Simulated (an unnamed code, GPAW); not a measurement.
# Cs/Ti(0001) in an electric field, part 2 of 3

How does Cs/Ti(0001) screen a perpendicular field?

GPAW 26.7.0 and the unnamed code; unnamed-code plane waves; slab in vacuum with a dipole correction, relaxation; PAW set soft_1 (the session's first sound run).

So far: The starting structure; Relaxation.

**2. Relaxation (continued)**

The valence density, planar mean oscillates, so the rows of the table below give means over windows of 2.39 Å about each position, cut where the curve ends. Its maxima inside the range that stand out by 2 % of the span (Å: e/Å³): 9.0: 1.53, 11.3: 1.51, 13.7: 1.52, 15.9: 1.53, 19.1: 0.147. Its minima: 10.1: 0.192, 12.6: 0.189, 14.7: 0.219, 17.9: 0.0387.

Table of valence density, planar mean by z; means over each step:

| z (Å) | valence density, planar mean (e/Å³) |
| --- | --- |
| 3.58 | 2.3e-5 |
| 5.97 | 0.00469 |
| 8.36 | 0.589 |
| 10.75 | 0.676 |
| 13.14 | 0.677 |
| 15.53 | 0.684 |
| 17.92 | 0.0838 |
| 20.31 | 0.0740 |
| 22.70 | 8.7e-4 |
| 25.09 | 4.2e-5 |

The relaxation lowered the energy of the cell by 0.263 eV.

**3. The slab's potential**

With the geometry fixed, the planar mean of the potential gives the vacuum level on each side.

This step: GPAW, PAW setups; slab in vacuum (GPAW 26.7.0).

The input, run.py:

```python
import json
import numpy as np
from ase import Atoms
from gpaw import GPAW, PW

slab = Atoms(
    ['Ti', 'Ti', 'Ti', 'Ti', 'Ti', 'Ti', 'Ti', 'Ti', 'Ti', 'Ti', 'Ti', 'Ti', 'Ti', 'Ti', 'Ti', 'Ti', 'Cs'],
    positions=[
        [2.95000, 1.70318, 9.00000],
        [0.00000, 0.00000, 11.34230],
        [2.95000, 1.70318, 13.68460],
        [0.00000, 0.00000, 15.92575],
        [4.42500, 4.25796, 9.00000],
        [1.47500, 2.55477, 11.34230],
        [4.42500, 4.25796, 13.68460],
        [1.48249, 2.55045, 15.87074],
        [5.90000, 1.70318, 9.00000],
        [2.95000, 0.00000, 11.34230],
        [5.90000, 1.70318, 13.68460],
        [2.95000, 0.00865, 15.87074],
        [7.37500, 4.25796, 9.00000],
        [4.42500, 2.55477, 11.34230],
        [7.37500, 4.25796, 13.68460],
        [4.41751, 2.55045, 15.87074],
        [2.95000, 1.70318, 19.35450]],
    cell=[[5.9, 0.0, 0.0], [2.95, 5.10955, 0.0], [0.0, 0.0, 28.91197]],
    pbc=[True, True, False])

slab.calc = GPAW(mode=PW(400), xc='PBE', kpts={'size': (6, 6, 1), 'gamma': True},
                 occupations={'name': 'fermi-dirac', 'width': 0.1}, nbands='160%',
                 convergence={'density': 1e-05}, maxiter=200,
                 poissonsolver={'dipolelayer': 'xy'},
                 symmetry={'tolerance': 1e-3}, txt='slab.txt')
result = {}
energy = slab.get_potential_energy()
fermi = slab.calc.get_fermi_level()
v = slab.calc.get_electrostatic_potential().mean((0, 1)) - fermi
n = slab.calc.get_pseudo_density().mean((0, 1))
L = slab.cell[2, 2]
z = np.arange(len(v)) * L / len(v)
low, high = slab.positions[:, 2].min(), slab.positions[:, 2].max()
below, above = np.interp([low - 6.8, high + 6.8], z, v)
slopes = [np.interp(x, z, np.gradient(v, z)) for x in (low - 6.8, high + 6.8)]
eps = np.array([[slab.calc.get_eigenvalues(k, s) for k in range(len(slab.calc.get_ibz_k_points()))]
                for s in range(slab.calc.get_number_of_spins())]) - fermi
top, bottom = eps[eps < 0].max(), eps[eps > 0].min()
dipole = slab.get_dipole_moment()[2]
print(f'energy {energy:.4f} eV, Fermi level {fermi:.4f} eV, dipole {dipole:.5f} e A')
print(f'potential 6.8 A off the faces, from the Fermi level: lower {below:.4f} eV, upper {above:.4f} eV')
print(f'slope of the potential there: lower {slopes[0]:.5f}, upper {slopes[1]:.5f} eV/A')
print(f'nearest levels on the mesh: {top:.4f} and {bottom:.4f} eV')
print('magnetic moment', round(slab.get_magnetic_moment(), 3))
result.update(energy=energy, fermi=fermi, dipole=dipole, below=below, above=above, slopes=slopes, edges=[top, bottom],
              z=z.tolist(), v=v.tolist(), n=n.tolist(), positions=slab.positions.tolist(),
              forces=slab.get_forces(apply_constraint=False).tolist(), moments=slab.get_magnetic_moments().tolist())
json.dump(result, open('result.json', 'w'))
```

The run is started by

```bash
$ OMP_NUM_THREADS=1 OPENBLAS_NUM_THREADS=1 python run.py
```

Numbers of over 12 decimals in the logs are rounded to 6 here.

Log:

```text
energy -100.0592 eV, Fermi level 1.3373 eV, dipole 0.46908 e A
potential 6.8 A off the faces, from the Fermi level: lower 4.4218 eV, upper 1.6027 eV
slope of the potential there: lower -0.00010, upper 0.00084 eV/A
nearest levels on the mesh: -0.0300 and 0.0003 eV
magnetic moment 0.0
```

This step gave:

```
dipole along the normal                    : 0.4691 e·Å
levels nearest the Fermi level on the mesh : -0.02997, 3.49e-4 eV from the Fermi level
upper work function                        : 1.603 eV
lower work function                        : 4.422 eV
```

The electrostatic potential energy of an electron (without an applied field's), less the Fermi level, planar mean oscillates, so the rows of the table below give means over windows of 1 Å about each position, cut where the curve ends. Its maxima inside the range that stand out by 2 % of the span (Å: eV): 0.5: 4.42, 10.2: -0.195, 12.5: -0.397, 14.8: -1.15, 17.7: 2.87. Its minima: 9.0: -19.7, 11.4: -19.5, 13.7: -19.4, 15.8: -19.5, 19.4: -9.60.

The electrostatic potential energy of an electron (without an applied field's), less the Fermi level, planar mean by z; means over each step:

| z (Å) | electrostatic potential energy of an electron (without an applied field's), less the Fermi level, planar mean (eV) |
| --- | --- |
| 0 | 3.89 |
| 1 | 4.42 |
| 2 | 4.42 |
| 3 | 4.42 |
| 4 | 4.42 |
| 5 | 4.41 |
| 6 | 4.33 |
| 7 | 3.64 |
| 8 | -1.65 |
| 9 | -15.4 |
| 10 | -2.35 |
| 11 | -12.3 |
| 12 | -6.82 |
| 13 | -6.33 |
| 14 | -12.8 |
| 15 | -3.98 |
| 16 | -15.1 |
| 17 | -0.285 |
| 18 | 2.20 |
| 19 | -5.39 |
| 20 | -3.37 |
| 21 | 0.909 |
| 22 | 1.42 |
| 23 | 1.55 |
| 24 | 1.59 |
| 25 | 1.60 |
| 26 | 1.60 |
| 27 | 1.60 |
| 28 | 1.61 |

The pseudo valence density, planar mean oscillates, so the rows of the table below give means over windows of 2.36 Å about each position, cut where the curve ends. Its maxima inside the range that stand out by 2 % of the span (Å: e/Å³): 9.0: 1.62, 11.4: 1.62, 13.7: 1.62, 15.8: 1.61, 18.8: 0.157, 19.7: 0.156. Its minima: 10.3: 0.195, 12.4: 0.191, 14.8: 0.219, 18.0: 0.0394, 19.3: 0.106.

The pseudo valence density, planar mean by z; means over each step:

| z (Å) | pseudo valence density, planar mean (e/Å³) |
| --- | --- |
| 3.54 | 2.1e-5 |
| 5.90 | 0.00397 |
| 8.26 | 0.563 |
| 10.62 | 0.681 |
| 12.98 | 0.680 |
| 15.34 | 0.710 |
| 17.70 | 0.0987 |
| 20.06 | 0.0869 |
| 22.42 | 0.00134 |
| 24.78 | 6.5e-5 |

Force by atom:

```
atom  x (eV/Å)  y (eV/Å)  z (eV/Å)   size
 Ti1     0.000     0.000     0.546  0.546
 Ti2     0.000     0.000    -0.691  0.691
 Ti3     0.000     0.000    -0.002  0.002
 Ti4     0.000     0.000     0.014  0.014
 Ti5     0.001     0.000     0.543  0.543
 Ti6    -0.009     0.005    -0.713  0.713
 Ti7    -0.062     0.036     0.191  0.204
 Ti8    -0.002     0.001     0.025  0.026
 Ti9     0.000     0.001     0.543  0.543
Ti10     0.000    -0.011    -0.713  0.713
Ti11     0.000    -0.071     0.191  0.204
Ti12     0.000    -0.002     0.025  0.026
Ti13    -0.001     0.000     0.543  0.543
Ti14     0.009     0.005    -0.713  0.713
Ti15     0.062     0.036     0.191  0.204
Ti16     0.002     0.001     0.025  0.026
Cs17     0.000     0.000     0.003  0.003
```

The potential is flat to 8.4e-4 eV/Å where it is read, so the vacuum is wide enough. The geometry is the other program's minimum; here the largest force on a free atom is 0.026 eV/Å.

**4. Field on**

A uniform field along the normal polarises the slab; the atoms stay fixed, so this is the electronic response alone.

run.py, as its differences from that of step 3:

```diff
@@ -4,2 +4,3 @@
 from gpaw import GPAW, PW
+from gpaw.external import ConstantElectricField
 
@@ -32,2 +33,3 @@
                  poissonsolver={'dipolelayer': 'xy'},
+                 external=ConstantElectricField(-0.2, [0, 0, 1]),
                  symmetry={'tolerance': 1e-3}, txt='slab.txt')
```

Log:

```text
energy -100.0153 eV, Fermi level 1.2787 eV, dipole -0.08987 e A
potential 6.8 A off the faces, from the Fermi level: lower 2.8774 eV, upper 3.4095 eV
slope of the potential there: lower -0.00024, upper 0.00976 eV/A
nearest levels on the mesh: -0.0296 and 0.0003 eV
magnetic moment 0.0
```

Numbers from this step:

| Quantity | Value |
| --- | --- |
| dipole along the normal | -0.08987 e·Å |
| levels nearest the Fermi level on the mesh | -0.02959, 3.10e-4 eV from the Fermi level |
| potential below the slab, the applied field's own ramp left out | 2.877 eV from the Fermi level |
| potential above the slab, the applied field's own ramp left out | 3.409 eV from the Fermi level |

The electrostatic potential energy of an electron (without an applied field's), less the Fermi level, planar mean oscillates, so the rows of the table below give means over windows of 2.36 Å about each position, cut where the curve ends. Its maxima inside the range that stand out by 2 % of the span (Å: eV): 10.2: -1.05, 12.5: -0.782, 14.8: -1.08, 17.8: 3.51. Its minima: 9.0: -20.8, 11.4: -20.1, 13.7: -19.6, 15.8: -19.2, 19.4: -8.59.

Electrostatic potential energy of an electron (without an applied field's), less the Fermi level, planar mean against z; means over each step:

| z (Å) | electrostatic potential energy of an electron (without an applied field's), less the Fermi level, planar mean (eV) |
| --- | --- |
| 1.18 | 2.90 |
| 3.54 | 2.88 |
| 5.90 | 2.75 |
| 8.26 | -7.68 |
| 10.62 | -9.02 |
| 12.98 | -8.63 |
| 15.34 | -8.77 |
| 17.70 | 1.25 |
| 20.06 | -2.04 |
| 22.42 | 3.07 |
| 24.78 | 3.38 |
| 27.14 | 3.41 |

Force by atom:

```
atom  x (eV/Å)  y (eV/Å)  z (eV/Å)   size
 Ti1     0.000     0.000     0.546  0.546
 Ti2     0.000     0.000    -0.689  0.689
 Ti3     0.000     0.000     0.003  0.003
 Ti4     0.000     0.000     0.011  0.011
 Ti5     0.001    -0.001     0.543  0.543
 Ti6    -0.010     0.006    -0.711  0.711
 Ti7    -0.062     0.036     0.193  0.206
 Ti8    -0.004     0.002     0.022  0.023
 Ti9     0.000     0.001     0.543  0.543
Ti10     0.000    -0.011    -0.711  0.711
Ti11     0.000    -0.072     0.193  0.206
Ti12     0.000    -0.005     0.022  0.023
Ti13    -0.001    -0.001     0.543  0.543
Ti14     0.010     0.006    -0.711  0.711
Ti15     0.062     0.036     0.193  0.206
Ti16     0.004     0.002     0.022  0.023
Cs17     0.000     0.000     0.015  0.015
```

The dipole is now -0.0899 e Å, against 0.47 in the run without a field.

**5. Field on**

run.py, as its differences from that of step 4:

```diff
@@ -33,3 +33,3 @@
                  poissonsolver={'dipolelayer': 'xy'},
-                 external=ConstantElectricField(-0.2, [0, 0, 1]),
+                 external=ConstantElectricField(-0.1, [0, 0, 1]),
                  symmetry={'tolerance': 1e-3}, txt='slab.txt')
```

Log:

```text
energy -100.0236 eV, Fermi level 1.3204 eV, dipole 0.19918 e A
potential 6.8 A off the faces, from the Fermi level: lower 3.6479 eV, upper 2.4508 eV
slope of the potential there: lower -0.00012, upper 0.00280 eV/A
nearest levels on the mesh: -0.0299 and 0.0002 eV
magnetic moment 0.0
```

Numbers from this step:

```yaml
dipole_along_the_normal: 0.1992 e·Å
levels_nearest_the_fermi_level_on_the_mesh: -0.02985, 2.03e-4 eV from the Fermi level
potential_below_the_slab_the_applied_field_s_own_ramp_left_out: 3.648 eV from the Fermi level
potential_above_the_slab_the_applied_field_s_own_ramp_left_out: 2.451 eV from the Fermi level
```

The electrostatic potential energy of an electron (without an applied field's), less the Fermi level, planar mean oscillates, so the rows of the table below give means over windows of 2.36 Å about each position, cut where the curve ends. Its maxima inside the range that stand out by 2 % of the span (Å: eV): 0.5: 3.65, 10.2: -0.624, 12.5: -0.589, 14.8: -1.12, 17.7: 3.19. Its minima: 9.0: -20.2, 11.4: -19.8, 13.7: -19.5, 15.8: -19.3, 19.4: -9.10.

The electrostatic potential energy of an electron (without an applied field's), less the Fermi level, planar mean by z; means over each step:

| z (Å) | electrostatic potential energy of an electron (without an applied field's), less the Fermi level, planar mean (eV) |
| --- | --- |
| 1.18 | 3.60 |
| 3.54 | 3.65 |
| 5.90 | 3.51 |
| 8.26 | -7.05 |
| 10.62 | -8.63 |
| 12.98 | -8.48 |
| 15.34 | -8.86 |
| 17.70 | 0.927 |
| 20.06 | -2.63 |
| 22.42 | 2.24 |
| 24.78 | 2.44 |
| 27.14 | 2.45 |

Force by atom:

| atom | x (eV/Å) | y (eV/Å) | z (eV/Å) | size |
| --- | --- | --- | --- | --- |
| Ti1 | 0.000 | 0.000 | 0.546 | 0.546 |
| Ti2 | 0.000 | 0.000 | -0.690 | 0.690 |
| Ti3 | 0.000 | 0.000 | 0.001 | 0.001 |
| Ti4 | 0.000 | 0.000 | 0.011 | 0.011 |
| Ti5 | 0.001 | -0.001 | 0.543 | 0.543 |
| Ti6 | -0.010 | 0.006 | -0.712 | 0.712 |
| Ti7 | -0.062 | 0.036 | 0.192 | 0.205 |
| Ti8 | -0.003 | 0.002 | 0.022 | 0.022 |
| Ti9 | 0.000 | 0.001 | 0.543 | 0.543 |
| Ti10 | 0.000 | -0.011 | -0.712 | 0.712 |
| Ti11 | 0.000 | -0.071 | 0.192 | 0.205 |
| Ti12 | 0.000 | -0.003 | 0.022 | 0.022 |
| Ti13 | -0.001 | -0.001 | 0.543 | 0.543 |
| Ti14 | 0.010 | 0.006 | -0.712 | 0.712 |
| Ti15 | 0.062 | 0.036 | 0.192 | 0.205 |
| Ti16 | 0.003 | 0.002 | 0.022 | 0.022 |
| Cs17 | 0.000 | 0.000 | 0.002 | 0.002 |

The dipole is now 0.199 e Å, against 0.47 in the run without a field.

**6. In a field**

run.py, as its differences from that of step 5:

```diff
@@ -33,3 +33,3 @@
                  poissonsolver={'dipolelayer': 'xy'},
-                 external=ConstantElectricField(-0.1, [0, 0, 1]),
+                 external=ConstantElectricField(-0.05, [0, 0, 1]),
                  symmetry={'tolerance': 1e-3}, txt='slab.txt')
```

Log:

```text
energy -100.0381 eV, Fermi level 1.3316 eV, dipole 0.33642 e A
potential 6.8 A off the faces, from the Fermi level: lower 4.0343 eV, upper 2.0145 eV
slope of the potential there: lower -0.00011, upper 0.00144 eV/A
nearest levels on the mesh: -0.0299 and 0.0002 eV
magnetic moment 0.0
```

The electrostatic potential energy of an electron (without an applied field's), less the Fermi level, planar mean oscillates, so the rows of the table below give means over windows of 1 Å about each position, cut where the curve ends. Its maxima inside the range that stand out by 2 % of the span (Å: eV): 0.5: 4.03, 10.2: -0.410, 12.5: -0.493, 14.8: -1.13, 17.7: 3.03. Its minima: 9.0: -20.0, 11.4: -19.6, 13.7: -19.5, 15.8: -19.4, 19.4: -9.35.

Table of electrostatic potential energy of an electron (without an applied field's), less the Fermi level, planar mean by z; means over each step:

```
z (Å)  electrostatic potential energy of an electron (without an applied field's), less the Fermi level, planar mean (eV)
    0                                                                                                                3.66
    1                                                                                                                4.03
    2                                                                                                                4.03
    3                                                                                                                4.03
    4                                                                                                                4.03
    5                                                                                                                4.03
    6                                                                                                                3.95
    7                                                                                                                3.27
    8                                                                                                               -1.98
    9                                                                                                               -15.7
   10                                                                                                               -2.57
   11                                                                                                               -12.5
   12                                                                                                               -6.95
   13                                                                                                               -6.41
   14                                                                                                               -12.8
   15                                                                                                               -3.95
   16                                                                                                               -15.0
   17                                                                                                              -0.159
   18                                                                                                                2.37
   19                                                                                                               -5.16
   20                                                                                                               -3.08
   21                                                                                                                1.25
   22                                                                                                                1.80
   23                                                                                                                1.95
   24                                                                                                                2.00
   25                                                                                                                2.01
   26                                                                                                                2.01
   27                                                                                                                2.02
   28                                                                                                                2.02
```

**7. Field on**

run.py, as its differences from that of step 6:

```diff
@@ -33,3 +33,3 @@
                  poissonsolver={'dipolelayer': 'xy'},
-                 external=ConstantElectricField(-0.05, [0, 0, 1]),
+                 external=ConstantElectricField(0.05, [0, 0, 1]),
                  symmetry={'tolerance': 1e-3}, txt='slab.txt')
```

Log:

```text
energy -100.0869 eV, Fermi level 1.3386 eV, dipole 0.60031 e A
potential 6.8 A off the faces, from the Fermi level: lower 4.8102 eV, upper 1.2071 eV
slope of the potential there: lower -0.00011, upper 0.00046 eV/A
nearest levels on the mesh: -0.0300 and 0.0005 eV
magnetic moment 0.0
```

The electrostatic potential energy of an electron (without an applied field's), less the Fermi level, planar mean oscillates, so the rows of the table below give means over windows of 1 Å about each position, cut where the curve ends. Its maxima inside the range that stand out by 2 % of the span (Å: eV): 0.5: 4.81, 10.2: 0.0193, 12.5: -0.301, 14.8: -1.16, 17.7: 2.71. Its minima: 9.0: -19.4, 11.4: -19.3, 13.7: -19.4, 15.8: -19.5, 19.4: -9.85.

Table of electrostatic potential energy of an electron (without an applied field's), less the Fermi level, planar mean by z; means over each step:

| z (Å) | electrostatic potential energy of an electron (without an applied field's), less the Fermi level, planar mean (eV) |
| --- | --- |
| 0 | 4.14 |
| 1 | 4.81 |
| 2 | 4.81 |
| 3 | 4.81 |
| 4 | 4.81 |
| 5 | 4.80 |
| 6 | 4.72 |
| 7 | 4.01 |
| 8 | -1.33 |
| 9 | -15.1 |
| 10 | -2.12 |
| 11 | -12.1 |
| 12 | -6.70 |
| 13 | -6.26 |
| 14 | -12.7 |
| 15 | -4.01 |
| 16 | -15.1 |
| 17 | -0.411 |
| 18 | 2.02 |
| 19 | -5.62 |
| 20 | -3.65 |
| 21 | 0.575 |
| 22 | 1.06 |
| 23 | 1.17 |
| 24 | 1.20 |
| 25 | 1.21 |
| 26 | 1.21 |
| 27 | 1.21 |
| 28 | 1.21 |

**8. In a field**

run.py, as its differences from that of step 7:

```diff
@@ -33,3 +33,3 @@
                  poissonsolver={'dipolelayer': 'xy'},
-                 external=ConstantElectricField(0.05, [0, 0, 1]),
+                 external=ConstantElectricField(0.1, [0, 0, 1]),
                  symmetry={'tolerance': 1e-3}, txt='slab.txt')
```

Log:

```text
energy -100.1208 eV, Fermi level 1.3362 eV, dipole 0.72862 e A
potential 6.8 A off the faces, from the Fermi level: lower 5.1994 eV, upper 0.8262 eV
slope of the potential there: lower -0.00011, upper 0.00024 eV/A
nearest levels on the mesh: -0.0300 and 0.0007 eV
magnetic moment 0.0
```

The electrostatic potential energy of an electron (without an applied field's), less the Fermi level, planar mean oscillates, so the rows of the table below give means over windows of 1 Å about each position, cut where the curve ends. Its maxima inside the range that stand out by 2 % of the span (Å: eV): 0.5: 5.20, 10.2: 0.234, 12.5: -0.205, 14.8: -1.18, 17.7: 2.55. Its minima: 9.0: -19.1, 11.4: -19.2, 13.7: -19.3, 15.8: -19.6, 19.4: -10.1.

Table of electrostatic potential energy of an electron (without an applied field's), less the Fermi level, planar mean by z; means over each step:

```csv
z (Å),"electrostatic potential energy of an electron (without an applied field's), less the Fermi level, planar mean (eV)"
0,4.38
1,5.20
2,5.20
3,5.20
4,5.20
5,5.19
6,5.10
7,4.38
8,-1.000
9,-14.9
10,-1.90
11,-11.9
12,-6.58
13,-6.19
14,-12.7
15,-4.03
16,-15.2
17,-0.537
18,1.84
19,-5.85
20,-3.93
21,0.246
22,0.699
23,0.796
24,0.819
25,0.825
26,0.826
27,0.826
28,0.829
```

The dipole is now 0.729 e Å, against 0.47 in the run without a field.

(Part 2 of 3 ends here.)

[Logs are printed without paths, hosts, clocks, repeated set-up lines and the standing remarks that a program may print on its own settings, such as how far it seeks lower states.]

[Hosts, paths, dates, database ids (printed as entryN), source tags and the programs' standing remarks are cut or masked in the printed files.]
